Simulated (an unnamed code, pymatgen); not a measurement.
# Simulating diffraction from SrCr2H2

Wanted: positions, intensities and indices of the lines of SrCr2H2. A made-up structure: cell and coordinates come from a PBEsol relaxation of a made-up starting structure.

Library: pymatgen 2026.9.24; kinematic powder X-ray diffraction, neutral independent atoms without anomalous dispersion, Lorentz-polarisation factor of an unpolarised beam without monochromator. For the neutron runs: kinematic powder neutron diffraction, constant wavelength, bound coherent scattering lengths of natural elements, Lorentz factor 1/(sin² θ cos θ), nuclear scattering alone.

## Run 1: Cu Kα (mean) X-rays, λ = 1.54184 Å

Contents of sample.cif:

```cif
data_sample
_cell_length_a 3.73775
_cell_length_b 3.73775
_cell_length_c 5.43740
_cell_angle_alpha 90.0000
_cell_angle_beta 90.0000
_cell_angle_gamma 120.0000
_space_group_name_H-M_alt 'P-3m1'
_space_group_IT_number 164
loop_
_space_group_symop_operation_xyz
  'x,y,z'
  '-x,-y,-z'
  '-y,x-y,z'
  'y,-x+y,-z'
  '-x+y,-x,z'
  'x-y,x,-z'
  'y,x,-z'
  '-y,-x,z'
  'x-y,-y,-z'
  '-x+y,y,z'
  '-x,-x+y,-z'
  'x,x-y,z'
loop_
_atom_site_label
_atom_site_type_symbol
_atom_site_fract_x
_atom_site_fract_y
_atom_site_fract_z
_atom_site_occupancy
  Sr1 Sr 0.000000 0.000000 0.000000 1
  Cr1 Cr 0.666667 0.333333 0.52660 1
  H1 H 0.666667 0.333333 0.82622 1
```

Contents of run.py:

```python
from pymatgen.analysis.diffraction.xrd import XRDCalculator
from pymatgen.io.cif import CifParser

s = CifParser("sample.cif", occupancy_tolerance=1.01).parse_structures(primitive=False)[0]
print(s.composition.formula, "|", len(s), "sites | density %.3f g/cm^3" % s.density)
calc = XRDCalculator(wavelength="CuKa")
pat = calc.get_pattern(s, two_theta_range=(0, 105))
print("2theta      d       I   hkl x multiplicity")
for tt, d, i, hkls in zip(pat.x, pat.d_hkls, pat.y, pat.hkls):
    if i >= 1:
        print("%7.3f %7.4f %7.2f  " % (tt, d, i) + " ".join("(" + " ".join(map(str, h["hkl"])) + ")x%d" % h["multiplicity"] for h in hkls))
```

```console
$ python run.py
```

```text
Sr1 Cr2 H2 | 5 sites | density 4.887 g/cm^3
2theta      d       I   hkl x multiplicity
 16.302  5.4374    1.74  (0 0 0 1)x2
 27.556  3.2370    3.73  (1 0 -1 0)x6
 32.182  2.7814  100.00  (1 0 -1 1)x12
 32.946  2.7187   27.61  (0 0 0 2)x2
 43.469  2.0818    4.95  (1 0 -1 2)x12
 48.725  1.8689   28.58  (2 -1 -1 0)x6
 58.350  1.5814   17.15  (1 0 -1 3)x12
 59.600  1.5512   15.78  (2 0 -2 1)x12
 60.075  1.5401   26.71  (2 -1 -1 2)x12
 67.330  1.3907    1.44  (2 0 -2 2)x12
 69.100  1.3594    2.40  (0 0 0 4)x2
 75.919  1.2533    2.17  (1 0 -1 4)x12
 79.373  1.2072    6.76  (2 0 -2 3)x12
 80.461  1.1936   12.93  (3 -1 -2 1)x24
 87.415  1.1157    1.54  (3 -1 -2 2)x24
 89.059  1.0993    7.31  (2 -1 -1 4)x12
 91.201  1.0790    4.46  (3 0 -3 0)x6
 95.568  1.0409    1.32  (2 0 -2 4)x12
 96.807  1.0309    4.35  (1 0 -1 5)x12
 98.970  1.0141    8.73  (3 -1 -2 3)x24
100.473  1.0029    7.25  (3 0 -3 2)x12
```

Run time: 2.3 s on 4 threads of Intel(R) Xeon(R) Platinum 8375C CPU @ 2.90GHz (Ice Lake), on a shared host, peak memory 0.16 GiB.

21 lines are printed; the strongest is 011 at 32.18° (d = 2.781 Å).

## Run 2: neutrons of λ = 2.0775 Å

Contents of run.py:

```python
from pymatgen.analysis.diffraction.neutron import NDCalculator
from pymatgen.core import Structure

s = Structure.from_file("sample.cif")
print(s.composition.formula, "|", len(s), "sites | density %.3f g/cm^3" % s.density)
calc = NDCalculator(wavelength=2.0775)
pat = calc.get_pattern(s, two_theta_range=(0, 90))
from math import pi
print("  2theta        Q        d        I  hkl")
for tt, d, i, hkls in zip(pat.x, pat.d_hkls, pat.y, pat.hkls):
    if i >= 0.5:
        print(f"{tt:8.3f} {2 * pi / d:8.4f} {d:8.4f} {i:8.2f}  " + " ".join("(" + " ".join(map(str, h["hkl"])) + ")x%d" % h["multiplicity"] for h in hkls))
```

```console
$ python run.py
```

```text
Sr1 Cr2 H2 | 5 sites | density 4.887 g/cm^3
  2theta        Q        d        I  hkl
  22.027   1.1555   5.4374     4.47  (0 0 0 1)x2
  37.435   1.9411   3.2370    19.34  (1 0 -1 0)x6
  43.858   2.2590   2.7814   100.00  (1 0 -1 1)x12
  44.925   2.3111   2.7187    30.38  (0 0 0 2)x2
  59.862   3.0181   2.0818    19.39  (1 0 -1 2)x12
  67.534   3.3620   1.8689     6.72  (2 -1 -1 0)x6
  69.935   3.4666   1.8125     2.99  (0 0 0 3)x2
  71.992   3.5551   1.7674     3.44  (2 -1 -1 1)x12
  79.852   3.8821   1.6185     5.97  (2 0 -2 0)x6
  82.118   3.9731   1.5814    13.12  (1 0 -1 3)x12
  84.077   4.0505   1.5512    38.85  (2 0 -2 1)x12
  84.826   4.0797   1.5401    73.23  (2 -1 -1 2)x12
```

Run time: 2.4 s on 4 threads of Intel(R) Xeon(R) Platinum 8375C CPU @ 2.90GHz (Ice Lake), with other jobs on the host, peak memory 0.16 GiB.

12 lines are printed; the strongest is 101 at 43.86° (d = 2.781 Å).

## Run 3: X-rays of λ = 0.4138 Å

File run.py:

```python
from pymatgen.analysis.diffraction.xrd import XRDCalculator
from pymatgen.core import Lattice, Structure

s = Structure.from_spacegroup(
    "P-3m1", Lattice.hexagonal(3.73775, 5.4374),
    ["Sr", "Cr", "H"],
    [[0, 0, 0],
     [2/3, 1/3, 0.5266],
     [2/3, 1/3, 0.82622]], tol=1e-3)
print(s.composition.formula, "|", len(s), "sites | density %.3f g/cm^3" % s.density)
calc = XRDCalculator(wavelength=0.4138, debye_waller_factors={"Sr": 0.61, "Cr": 0.57, "H": 1.08})
pat = calc.get_pattern(s, two_theta_range=(0, 25))
print("two_theta,d_spacing,intensity,reflections")
for tt, d, i, hkls in zip(pat.x, pat.d_hkls, pat.y, pat.hkls):
    if i < 1:
        continue
    print(f"{tt:.3f},{d:.4f},{i:.2f}," + " ".join("(" + " ".join(map(str, h["hkl"])) + ")x%d" % h["multiplicity"] for h in hkls))
```

```console
$ python run.py
```

```text
Sr1 Cr2 H2 | 5 sites | density 4.887 g/cm^3
two_theta,d_spacing,intensity,reflections
4.361,5.4374,1.67,(0 0 0 1)x2
7.329,3.2370,3.65,(1 0 -1 0)x6
8.532,2.7814,100.00,(1 0 -1 1)x12
8.729,2.7187,27.70,(0 0 0 2)x2
11.407,2.0818,5.17,(1 0 -1 2)x12
12.712,1.8689,30.62,(2 -1 -1 0)x6
15.035,1.5814,19.01,(1 0 -1 3)x12
15.330,1.5512,17.56,(2 0 -2 1)x12
15.441,1.5401,29.80,(2 -1 -1 2)x12
17.112,1.3907,1.61,(2 0 -2 2)x12
17.509,1.3594,2.70,(0 0 0 4)x2
19.004,1.2533,2.39,(1 0 -1 4)x12
19.737,1.2072,7.34,(2 0 -2 3)x12
19.964,1.1936,13.95,(3 -1 -2 1)x24
21.374,1.1157,1.54,(3 -1 -2 2)x24
21.697,1.0993,7.25,(2 -1 -1 4)x12
22.110,1.0790,4.29,(3 0 -3 0)x6
22.930,1.0409,1.17,(2 0 -2 4)x12
23.157,1.0309,3.80,(1 0 -1 5)x12
23.546,1.0141,7.29,(3 -1 -2 3)x24
23.811,1.0029,5.88,(3 0 -3 2)x12
```

Run time: 2.4 s on 4 threads of Intel(R) Xeon(R) Platinum 8375C CPU @ 2.90GHz (Ice Lake), with other jobs on the host, peak memory 0.17 GiB.

21 lines are printed; the strongest is 011 at 8.53° (d = 2.781 Å).

## Run 4

Contents of run.py:

```python
from pymatgen.analysis.diffraction.xrd import XRDCalculator
from pymatgen.core import Structure

s = Structure.from_file("sample.cif")
print(s.composition.formula, "|", len(s), "sites | density %.3f g/cm^3" % s.density)
calc = XRDCalculator(wavelength="CoKa1", debye_waller_factors={"Sr": 40.0, "Cr": 40.0, "H": 40.0})
pat = calc.get_pattern(s, two_theta_range=(10, 90))
rows = sorted(zip(pat.y, pat.x, pat.d_hkls, pat.hkls), key=lambda r: -r[0])[:25]
print("the strongest lines\n     I   2theta       d  hkl")
for i, tt, d, hkls in rows:
    print("%6.1f %8.3f %7.4f  " % (i, tt, d) + " ".join("(" + " ".join(map(str, h["hkl"])) + ")x%d" % h["multiplicity"] for h in hkls))
```

```console
$ python run.py
```

```text
Sr1 Cr2 H2 | 5 sites | density 4.887 g/cm^3
the strongest lines
     I   2theta       d  hkl
 100.0   37.518  2.7814  (1 0 -1 1)x12
  24.4   38.417  2.7187  (0 0 0 2)x2
  12.1   18.937  5.4374  (0 0 0 1)x2
   7.4   32.083  3.2370  (1 0 -1 0)x6
   1.2   57.191  1.8689  (2 -1 -1 0)x6
   0.6   50.892  2.0818  (1 0 -1 2)x12
   0.1   71.013  1.5401  (2 -1 -1 2)x12
   0.1   68.890  1.5814  (1 0 -1 3)x12
   0.1   70.427  1.5512  (2 0 -2 1)x12
   0.0   60.809  1.7674  (2 -1 -1 1)x12
   0.0   67.100  1.6185  (2 0 -2 0)x6
```

Time and hardware: 2.5 s on 4 threads of Intel(R) Xeon(R) Platinum 8375C CPU @ 2.90GHz (Ice Lake) (shared host), peak memory 0.17 GiB.

What went wrong?

The fault: Debye-Waller factor far too large. B = 40 Å² means r.m.s. displacements of 0.71 Å, past melting; high-angle lines vanish. This output isn't the pattern of the compound under the conditions meant.

**Reading.** The cell of run 1 is trigonal, P-3m1. In the true structure no condition holds for general hkl: the lattice is primitive. The space group sets no further condition on zones or rows. Absences alone leave P3, P-3, P312, P321, P3m1, P31m, P-31m, P-3m1, P6, P-6, P6/m, P622, P6mm, P-6m2, P-62m and P6/mmm; intensities must choose among them. pymatgen writes hexagonal indices with four numbers and prints one member of each family of equal d, which need not be the member that the centring allows; its multiplicities count absent members too.

[Logs are printed without paths, hosts, clocks, repeated set-up lines and the standing remarks that a program may print on its own settings, such as how far it seeks lower states.]

[A formula made up here can match a known compound.]
